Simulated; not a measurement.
**Quasiparticle gap of GaN (honeycomb monolayer)**

Wanted: the gap of GaN (honeycomb monolayer) with a many-body correction, and the time that it takes.

Calculated with an electronic-structure code; PBEsol, then G0W0 on it, plane waves, PAW.

## (1) Starting point

The cell holds 2 atoms: 1 Ga and 1 N. Cell: a = 3.179 Å, b = 3.179 Å, c = 23.200 Å, α = 90.0°, β = 90.0°, γ = 120.0°. Vacuum lies along c.

The structure was relaxed with PBEsol-D3(BJ). The runs that relaxed it are not among those shown. The Coulomb interaction is cut off across the vacuum.

The logs state that the PAW files were generated under PBE.

## (2) Bands along the symmetry lines

Levels along a band path and on the mesh show where this functional puts the band edges.

This step: DFT, PBEsol, plane waves, PAW; PAW set soft_1.

The input, input.yaml:

```yaml
crystal:
  lattice:
    - [3.1787519589, 0.0, 0.0]
    - [-1.5893759795, 2.7528799488, 0.0]
    - [0.0, 0.0, 23.2]
  atoms:
    - { symbol: Ga, position: [0.3333333333, 0.6666666667, 0.5] }
    - { symbol: "N", position: [0.6666666667, 0.3333333333, 0.5] }
  periodic: [true, true, false]
kpoints:
  mp_grid: { grid: [9, 9, 1] }
  band_path:
    path:
      - [0, 0, 0]
      - [0.5, 0, 0]
      - [0.3333333333333, 0.3333333333333, 0]
      - [0, 0, 0]
    npoints: 10
hamiltonian:
  xc: pbesol
  pseudopotentials: { kind: paw, paw: { folder: soft_1 }, xc_functional: pbe }
scf:
  occupations: { method: fermi_dirac, width: 0.02 }
  n_extra_bands: 4
output:
  eigenvalues: true
  write_density: true
  write_potential: true
  elf: true
  volumetric_format: npy
```

Launch:

```sh
$ dft run input.yaml --threads 8 --pin off --max-ram 17510MiB --backend cpu --events-out ev --progress --plain --runs-dir out
```

Numbers of over 12 decimals in the logs are rounded to 6 here.

What it wrote:

```text
scf.n_extra_bands = 4 over 9 filled bands (N_el = 18.0): the run solves 13 bands
Engine: dft, aarch64-unknown-linux-gnu
Pseudopotentials: kind: paw
Pseudopotential: Ga, paw, valence charge 13, recommended cutoff 420 eV (normal), soft_1/Ga.paw
Pseudopotential: N, paw, valence charge 5, recommended cutoff 420 eV (normal), soft_1/N.paw
Functional definition: PBEsol
  exchange = pbesol_x
  correlation = pbesol_c
Crystal: 2 atoms, lattice volume = 203.017 Å³
Basis set: ecut = 420 eV, 3989 PW (Γ)
Bands: 13, of which v1, the nominal top of the filled ones, is band 9 counted from 1 (8 counted from 0)
Symmetry: 12 space group operations
Space group: P-6m2 (ITA 187), of the structure as read, at distance tolerance 5.9e-5 Å
k-points: 12 of 81 (time reversal used)
Non-local potential: Ga, projectors of the file, l = 0: 2, l = 1: 2, l = 2: 3, l = 3: 1
Non-local potential: N, projectors of the file, l = 0: 2, l = 1: 2, l = 2: 1
PAW form: soft (Blöchl's): semilocal exchange-correlation on the pseudo side does not see the compensation charge
PAW frozen core: Ga, regenerated for the run's functional, and the local potential with it (the file was generated under x = pbe(κ = 0.804, μ = 0.219515), c = pbe(β = 0.066725))
PAW frozen core: N, regenerated for the run's functional, and the local potential with it (the file was generated under x = pbe(κ = 0.804, μ = 0.219515), c = pbe(β = 0.066725))
PAW one-centre angular grid: Ga, 590 points (default); XC on 64 Gauss nodes
PAW one-centre angular grid: N, 110 points (default); XC on 64 Gauss nodes
Initial density: superposition of atomic densities (neutral atoms: chi_scale 0, normalization atom)
Initial wavefunctions: pseudopotential atomic-orbital guess
Functional: x = pbesol(κ = 0.804, μ = 0.123457), c = pbesol(β = 0.046)
SCF iter   1: F=—  HF=-4124.590751 eV  |F-HF|=—  |Δ(HF+E_count)|=         —  Δρ=5.95e-2  dr2=9.37e0  ethr=3.10e-3  ⟨swp⟩=8.6  Hψ=1300  notcnv=0
preconditioner: auto → none  [insulator: Δε(μ)=4.419 eV  Ē_g=17.059 eV  σ=0.020 eV  W_gap=1.00  n_scr=12 (ndim 8)  ℏωp=11.1 eV  f_vac=0.785  D(μ)=0.00/eV (n_scr^D=0)  ε∞_Penn≈1.4]
SCF iter   2: F=—  HF=-4122.863819 eV  |F-HF|=—  |Δ(HF+E_count)|=    1.73e0  Δρ=4.50e-2  dr2=3.49e0  ethr=3.10e-3  ⟨swp⟩=4.0  Hψ=525  notcnv=0
SCF iter   3: F=—  HF=-4121.976904 eV  |F-HF|=—  |Δ(HF+E_count)|=   8.87e-1  Δρ=9.50e-3  dr2=1.07e-1  ethr=3.10e-3  ⟨swp⟩=2.9  Hψ=455  notcnv=0
SCF iter   4: F=—  HF=-4121.974026 eV  |F-HF|=—  |Δ(HF+E_count)|=   2.88e-3  Δρ=3.47e-3  dr2=1.93e-2  ethr=5.95e-4  ⟨swp⟩=4.3  Hψ=398  notcnv=0
SCF iter   5: F=—  HF=-4121.962522 eV  |F-HF|=—  |Δ(HF+E_count)|=   1.15e-2  Δρ=1.14e-3  dr2=3.47e-3  ethr=1.07e-4  ⟨swp⟩=3.3  Hψ=427  notcnv=0
SCF iter   6: F=—  HF=-4121.961451 eV  |F-HF|=—  |Δ(HF+E_count)|=   1.07e-3  Δρ=4.47e-4  dr2=3.70e-4  ethr=1.93e-5  ⟨swp⟩=3.2  Hψ=274  notcnv=0
SCF iter   7: F=—  HF=-4121.961375 eV  |F-HF|=—  |Δ(HF+E_count)|=   7.60e-5  Δρ=7.99e-5  dr2=1.35e-5  ethr=2.06e-6  ⟨swp⟩=2.9  Hψ=331  notcnv=0
SCF iter   8: F=—  HF=-4121.961359 eV  |F-HF|=—  |Δ(HF+E_count)|=   1.57e-5  Δρ=1.28e-5  dr2=2.50e-7  ethr=7.50e-8  ⟨swp⟩=3.4  Hψ=341  notcnv=0
SCF iter   9: F=-4121.961359 eV  HF=-4121.961359 eV  |F-HF|=1.39e-8  |Δ(HF+E_count)|=   8.12e-8  Δρ=2.55e-6  dr2=9.81e-9  ethr=5.56e-10  ⟨swp⟩=6.7  Hψ=873  notcnv=0
SCF 1 converged in 9 iterations: F = -4121.961359 eV  dr2 = 9.81e-9
  greatest PAW one-centre occupation: 0.996 electrons in one spin orbital (limit 2), on the Ga atom at site 0 (counted from 0), in its partial waves of l = 2
NSCF: frozen V_eff on 31 k-points
WARN: The output density's exchange-correlation potential varies sharply where the density is thin. Do not read a vacuum level from v_tot or v_xc, or from such a field of the output density. On a cell that repeats whose density bears no net charge and no dipole along the vacuum's axis use v_es (v_loc + v_h of the components); under efield.dipole_correction with no amplitude use v_es + v_field, which holds any externa [...]
SCF converged after 9 iterations
Free energy (F): -4121.961359 eV
Harris-Foulkes:  -4121.961359 eV  (|F-HF|=1.39e-8)
Internal energy: -4121.961359 eV  (E = F + TS)
E sigma→0 (E₀):  -4121.961359 eV
Fermi energy:    -4.206346 eV
--- Per-component energies (eV) ---
  E_band       = -270.907151
  E_kinetic    = 238.879631
  E_local      = -19141.703546  (includes V_loc(G=0)·N_el)
  E_nonlocal   = -54.953807
  E_hartree    = 9624.014114
  E_xc         = -120.341810
  E_vxc        = -129.189359  (∫ρ·V_xc dr)
  E_paw        = -2077.967780  (= ΣΔE_a)
  E_vpaw       = -431.972039  (= ΣTr[D̂ρ^β])
  E_aug_tail   = 0.000615  (compensation charges beyond the density's cutoff)
  E_ewald      = 7409.220146
  E_core_change = 0.891078  (= ΣΔE_core)
  E_smearing   = -0.000000  (= −TS)
  E_closure    = -0.000000  (closes the sum)
  Σ components = -4121.961359   (vs F -4121.961359, Δ=0.00e0)
--- Band table (eV; the first three rows and the last of 12) ---
  k-point 0: bands = [... 5 lower, -17.7846, -8.0811, -5.6261, -5.6261, -3.0368, -0.4600 (-0.4647°), -0.0707, 0.6363]
  k-point 1: bands = [... 5 lower, -17.7211, -7.8796, -6.6348, -5.8847, -2.3399, -0.2922 (-0.2953°), 0.2345, 0.8314]
  k-point 2: bands = [... 5 lower, -17.5103, -8.4376, -7.3140, -6.4825, -1.3023, 0.0543 (0.0539°), 1.0131, 1.3815]
  k-point 11: bands = [... 5 lower, -16.1978, -11.0186, -9.7959, -5.3898, -0.2625, 2.2331, 3.5368, 4.0700]
  ° read free of the cell's end (the report's vacuum.weakly_bound_levels)
```

The job ended after 1.5 s (8 threads of Arm Neoverse V1, shared host; peak memory 0.5 GiB).

Numbers from this step:

```yaml
filled_bands: 9
gap: 2.353 eV
valence_top_at: K
conduction_bottom_at: Γ
least_direct_gap: 2.589 eV
cell_height: 23.2 Å
thickness_between_outer_atoms: 0 Å
ionisation_potential_top_face: 5.390 eV
electron_affinity_top_face: 3.037 eV
```

Over mesh and path the gap is 2.353 eV, from k = (0.333, 0.333, 0.000) to k = Γ. The least direct gap found is 2.589 eV, at k = Γ. The program's warnings for this run: xc potential rough in thin density.

Electronic bands along the path, in eV, zero at the top of the highest nominally filled band:

```csv
point,band 6,band 7,band 8,band 9,band 10,band 11,band 12,band 13
Γ,-12.39,-2.69,-0.24,-0.24,2.35,4.93,5.32,6.03
halfway,-12.04,-3.51,-1.74,-1.26,4.33,5.49,6.64,6.96
M,-11.20,-6.20,-2.12,-0.36,4.80,5.39,8.42,9.46
halfway,-11.03,-5.98,-3.24,-0.20,4.97,6.62,8.67,9.39
K,-10.81,-5.63,-4.41,0.00,5.13,7.62,8.93,9.46
halfway,-11.89,-3.90,-1.96,-1.46,4.92,5.53,7.14,7.29
Γ,-12.39,-2.69,-0.24,-0.24,2.35,4.93,5.32,6.03
```

The electronic bands as a text plot (rows in eV, shown from -8.0 to 6.0 only):

```
    5.7 |+  ++++  ++++        ++++                +++++++  ++   +
    5.1 |+++++++++    ++++++++  ++++++++++++++++++  ++   ++++++++
    4.6 |         ++++      ++++                      +++
    4.0 |       ++
    3.4 |     ++                                         ++
    2.8 | ++++                                             +++++
    2.2 |+                                                      +
    1.6 |
    1.1 |
    0.5 |
   -0.1 |***                *******************              ****
   -0.7 | ********      ****                   ***       *******
   -1.3 |   **    ******                          *******  **
   -1.9 |     ******  ********                      *****
   -2.4 |*********            ****                **     ********
   -3.0 |                         **           ***    ***
   -3.6 |         **                **       **     **
   -4.2 |           **                *******
   -4.8 |             **                          **
   -5.4 |               **              **********
   -6.0 |                 **************
   -6.5 |
   -7.1 |
   -7.7 |
         Γ                   M           K                      Γ
```

Valence density in the ca plane at fractional y = 0.333, with atoms of N within 0.2 Å of it. It is the smooth field of the valence electrons, not physical close to the nuclei.

Ten steps, logarithmic in the rise over the least value, from '0' (0.0 e/Å³) to '9' (3.4 e/Å³), each cell a mean:
```
00000000000000000013567653100000000000000000
00000000000000000014689864200000000000000000
00000000000000000024799974200000000000000000
00000000000000000013689864200000000000000000
00000000000000000013467653100000000000000000
00000000000000000012355542100000000000000000
00000000000000000012345532100000000000000000
00000000000000000012455542100000000000000000
```
Columns run along c (16.0 Å, from fractional 0.16 to 0.84 of the cell), rows up along a (3.2 Å). Atoms in or near the plane, at fractional coordinates: N at (0.50, 0.67).

ELF in the ca plane at fractional y = 0.333, with atoms of N within 0.2 Å of it. It is the smooth field of the valence electrons, not physical close to the nuclei.

Ten even steps from '0' (0.00) to '9' (0.82), each cell a mean:
```
00000000000000000135789875310000000000000000
00000000000000001257996897521000000000000000
00000000000000001358972698531000000000000000
00000000000000001247997997521000000000000000
00000000000000000135678875310000000000000000
00000000000000000012333332100000000000000000
00000000000000000011222221100000000000000000
00000000000000000012333332100000000000000000
```
Columns run along c (16.0 Å, from fractional 0.16 to 0.84 of the cell), rows up along a (3.2 Å). Atoms in or near the plane, at fractional coordinates: N at (0.50, 0.67).

## (3) One-shot GW

G0W0 replaces the xc potential by a self-energy built once from the orbitals of the start. Levels are corrected in the window of bands that the input names, at points of the mesh.

This step: G0W0 on PBEsol, plane waves, PAW; PAW set soft_1.

input.yaml, the sections that differ from step 2:

```yaml
kpoints:
  mp_grid: { grid: [6, 6, 1] }
scf:
  occupations: { method: fixed }
  convergence: { dr2_threshold: 1.0e-10 }
gw:
  n_empty_bands: 299
  ecut_chi: 75.0
  qp_bands: [v2, c2]
  qp_kpoints: band_edges
  screening: { model: contour_deformation }
# crystal, hamiltonian: as in step 2
# output: removed
```

What it wrote:

```text
[...]
Crystal: 2 atoms, lattice volume = 203.017 Å³
Basis set: ecut = 420 eV, 3989 PW (Γ)
Bands: 13, of which v1, the nominal top of the filled ones, is band 9 counted from 1 (8 counted from 0)
Symmetry: 12 space group operations
[...]
k-points: 7 of 36 (time reversal used)
[...]
SCF iter   1: F=—  HF=-4124.590954 eV  |F-HF|=—  |Δ(HF+E_count)|=         —  Δρ=5.95e-2  dr2=9.38e0  ethr=3.10e-3  ⟨swp⟩=6.0  Hψ=536  notcnv=0  defer=14
[...]
SCF iter  10: F=-4121.957647 eV  HF=-4121.957647 eV  |F-HF|=2.91e-11  |Δ(HF+E_count)|=   1.41e-9  Δρ=1.69e-7  dr2=3.21e-11  ethr=1.00e-12  ⟨swp⟩=8.9  Hψ=640  notcnv=0
SCF 1 converged in 10 iterations: F = -4121.957647 eV  dr2 = 3.21e-11
[...]
NSCF: frozen V_eff on 7 k-points
G₀W₀ screening: q 1/7
[... further progress lines ...]
SCF converged after 10 iterations
Free energy (F): -4121.957647 eV
[...]
Internal energy: -4121.957647 eV  (E = F + TS)
E sigma→0 (E₀):  -4121.957647 eV
Fermi energy:    -5.385036 eV
[...]
--- Band table (eV; the first three rows and the last of 7) ---
  k-point 0: bands = [... 5 lower, -17.7820, -8.0776, -5.6200, -5.6200, -3.0337, -0.4586 (-0.4633°), -0.0697, 0.6370]
  k-point 1: bands = [... 5 lower, -17.6341, -7.6330, -7.5033, -6.1562, -1.8113, -0.1128 (-0.1144°), 0.5828, 1.0664]
  k-point 2: bands = [... 5 lower, -17.1105, -10.2004, -7.0843, -6.5206, -0.4265, -0.0044, 1.9031, 2.3285]
  k-point 6: bands = [... 5 lower, -16.1935, -11.0144, -9.7909, -5.3850, -0.2609, 2.2372, 3.5386, 4.0736]
  ° read free of the cell's end (the report's vacuum.weakly_bound_levels)
--- G₀W₀: contour deformation, 6 samples at zero and on the imaginary axis and 2 off it, 36 q-points, 299 empty bands' worth ---
  eigenvalues of the whole cell's RPA ε∞ on this k-mesh (on a slab, of 1 + 4πα/V) = 1.1002, 1.7944, 1.7944; static W/v taken at q = 0 is 0.714762
  bands read: the sum over 308 bands ends inside a degenerate multiplet in 1 slot, whose members it reads at an even weight; the widest, k=0: bands 308 to 309 (counted from 1) at 1/2 each
  gw.qp_kpoints: band_edges: 7 of 7 stored k-points solved, in 1 pass; an edge of the gap read off the rows below is read off those points alone
  `?` marks the rows in doubt; gw_qp.tsv's column doubts and the gw_qp event give each row's grounds
    ik  band        ε_KS         Σx   Σc(E_QP)       V_xc       Z   E_QP_lin       E_QP  E_QP is
     0     8     -5.6200   -24.7838     2.9362   -20.8781  0.7572    -6.6143    -6.5895  root
     0     9     -5.6200   -24.7838     2.9362   -20.8781  0.7572    -6.6143    -6.5895  root
     0    10     -3.0337    -8.5446    -2.8438   -12.4786  0.8072    -1.9146    -1.9435  root
     0    11     -0.4586    -2.1456    -1.3712    -3.9977  0.8749     0.0266     0.0224  root
     1     8     -7.5033   -23.5923     3.1317   -19.3905  0.7425    -8.6118    -8.5733  root
     1     9     -6.1562   -24.0448     3.0229   -20.0333  0.7535    -7.1721    -7.1448  root
     1    10     -1.8113    -7.9269    -2.7071   -11.6783  0.8049    -0.7388    -0.7669  root
     1    11     -0.1128    -3.1866    -1.7605    -5.6126  0.8492     0.5611     0.5527  root
     2     8     -7.0843   -22.8289     3.2021   -18.6270  0.7452    -8.1146    -8.0841  root
     2     9     -6.5206   -19.1927     3.0935   -14.9858  0.7341    -7.6772    -7.6340  root
     2    10     -0.4265    -7.7761    -3.2836   -12.2370  0.7953     0.7925     0.7509  root
     2    11     -0.0044    -6.0046    -3.0012   -10.0651  0.7935     1.0873     1.0550  root
     3     8     -7.5000   -22.2551     3.2809   -17.9802  0.7412    -8.5247    -8.4939  root
     3     9     -5.7414   -20.5409     3.0654   -16.4564  0.7378    -6.7924    -6.7605  root
     3    10     -0.5847    -5.3876    -3.2461    -9.6236  0.8024     0.4324     0.4051  root
     3    11      0.0079    -9.2371    -3.7019   -14.2705  0.7897     1.3960     1.3395  root
     4     8     -7.3399   -22.5149     3.1821   -18.3060  0.7433    -8.4011    -8.3667  root
     4     9     -6.8447   -18.7927     3.1476   -14.5032  0.7310    -8.0353    -7.9867  root
     4    10     -0.4638    -6.7552    -2.9077   -10.7048  0.8009     0.6094     0.5781  root
     4    11      0.1431    -5.5195    -2.7254    -9.2529  0.8007     1.1792     1.1510  root
     5     8     -8.4702   -21.4350     3.4152   -16.9813  0.7296    -9.5489    -9.5088  root
     5     9     -5.7938   -20.3422     3.0371   -16.2759  0.7382    -6.8558    -6.8230  root
     5    10     -0.2785    -5.7330    -3.3039   -10.0842  0.7946     0.8002     0.7687  root
     5    11      1.0178    -8.4638    -3.7140   -13.4760  0.7723     2.3785     2.3158  root
     6     8     -9.7909   -20.2172     3.7763   -15.3927  0.7035   -10.8893   -10.8391  root
     6     9     -5.3850   -21.1702     3.0440   -17.1578  0.7388    -6.3808    -6.3534  root
     6    10     -0.2609    -5.3374    -3.5377    -9.9259  0.7941     0.8222     0.7899  root
     6    11      2.2372    -9.4475    -4.4126   -15.3048  0.7358     3.7943     3.6818  root ?
```

It took 35 s on 8 threads; peak memory 2.9 GiB; 4.3 min of CPU time.

This step gave:

```
bands summed                                    : 308
plane waves in the screening matrix             : 297
q-points in the mesh                            : 36
G0W0 gap over the corrected points              : 4.410 eV
k of the valence top                            : 0.3333, 0.3333, 0
k of the conduction bottom                      : 0, 0, 0
starting gap on the mesh                        : 2.351 eV
Z at the valence top                            : 0.7388
Z at the conduction bottom                      : 0.8072
least direct G0W0 gap over the corrected points : 4.646 eV
```

Over all 7 irreducible mesh points the G0W0 gap is 4.410 eV, from k = (0.333, 0.333, 0.000) to k = Γ. The PBEsol gap of this run on the mesh is 2.351 eV. The two states that bound the G0W0 gap lie that far apart at the start, so the correction of the gap is 4.410 − 2.351 = +2.059 eV. The start of this run differs from the step before in mesh (9×9×1 and 6×6×1). The program marks 1 of the 28 corrected levels as in doubt (energies apart), neither edge state among them.

Labels follow the order of the start: v1 is the top filled band, c1 the lowest empty one; levels that stay degenerate share a row, the window can cut a multiplet, doubted levels are not marked in this list, bands outside the window were not corrected, and the list may be a part of the corrected levels. The levels before and after the correction (eV, zero at the valence-band top of each column):

```csv
,conduction bottom,valence top
Kohn-Sham,2.35,0.00
G0W0,4.41,0.00
```

```csv
,level,occupation,energy (eV)
Kohn-Sham,Γ v2-v1,2,-0.235
Kohn-Sham,Γ c1,0,2.351
Kohn-Sham,Γ c2,0,4.926
Kohn-Sham,(0.333 0.333 0) v2,2,-4.406
Kohn-Sham,(0.333 0.333 0) v1,2,0.000
Kohn-Sham,(0.333 0.333 0) c1,0,5.124
Kohn-Sham,(0.333 0.333 0) c2,0,7.622
G0W0,Γ v2-v1,2,-0.236
G0W0,Γ c1,0,4.410
G0W0,Γ c2,0,6.376
G0W0,(0.333 0.333 0) v2,2,-4.486
G0W0,(0.333 0.333 0) v1,2,0.000
G0W0,(0.333 0.333 0) c1,0,7.143
G0W0,(0.333 0.333 0) c2,0,10.035
```

The parts of the quasiparticle energy for the two states that bound the G0W0 gap, in eV on the run's own scale (QP = start + Σx + Σc − Vxc, with Σc at the quasiparticle energy):

```csv
edge,k,band,start,Σx,Σc,Vxc,Z,QP
valence top,"(0.333, 0.333, 0.000)",9,−5.385,−21.170,3.044,−17.158,0.739,−6.353
conduction bottom,Γ,10,−3.034,−8.545,−2.844,−12.479,0.807,−1.944
```

(Continued in part 2 of 2.)

[Paths, hosts, dates, memory and timing lines, banners, echoed tables and standing remarks are left out of the program output.]

[Logs are printed without paths, hosts, clocks, repeated set-up lines and the standing remarks that a program may print on its own settings, such as how far it seeks lower states.]

[Runs of the session that timed out or met a known fault of the program may be left out.]

[Cells called generated may have been cut or substituted from an entry of the Crystallography Open Database or the Materials Project.]

[Hosts, paths, dates, database ids (printed as entryN), source tags and the programs' standing remarks are cut or masked in the printed files.]
